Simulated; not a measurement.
# Calculated records

## 1T-NiSe2 monolayer in a perpendicular field

The cell holds 3 atoms: 2 Se and 1 Ni. Cell: a = 3.493 Å, b = 3.493 Å, c = 20.517 Å, α = 90.0°, β = 90.0°, γ = 120.0°. Vacuum lies along c.

* method: plane-wave DFT, PBE-D3(BJ), built-in PAW (and 1 further level or step)
* program: unnamed code
* settings of one run: cutoff 420 eV, 18×18×1 k-mesh, smearing width 0.02585 eV, 1 layers, stack 1T-NiSe2 monolayer
* cost: 4 runs, 68 s in all on 2 threads of Intel Xeon Platinum 8375C at 2.90GHz (Ice Lake), shared host (the runs of this entry)
* notes: This run has no spin polarisation, although Ni can carry a moment. The program’s warnings: xc potential rough in thin density. Semilocal functionals give gaps that are too small, and excitons are not included. The main runs have no spin polarisation; a magnetic state could lie lower and would change these results. Spin-orbit coupling is left out.
* gap without field: 0.0874 eV
* ionisation energy, upper face: 4.89 eV
* electron affinity, upper face: 4.80 eV
* equivalent conductor thickness, atoms held: 4.96 Å

The induced dipole equals that of a perfect conductor 4.96 Å thick, while the outer atoms lie 2.52 Å apart; an out-of-plane ε follows only once a thickness t is chosen, by 1 − 1/ε = 4.96 Å / t. The gap stays within 0.01 eV of 0.09 eV over the fields run, up to 0.1 V/Å in size.

[Hosts, paths, dates, database ids (printed as entryN), source tags and the programs' standing remarks are cut or masked in the printed files.]

[Maps of the electrostatic potential energy from the program leave out the sawtooth potential of an applied field or a dipole correction, so their vacuum need not be flat; planar profiles and work functions include it.]
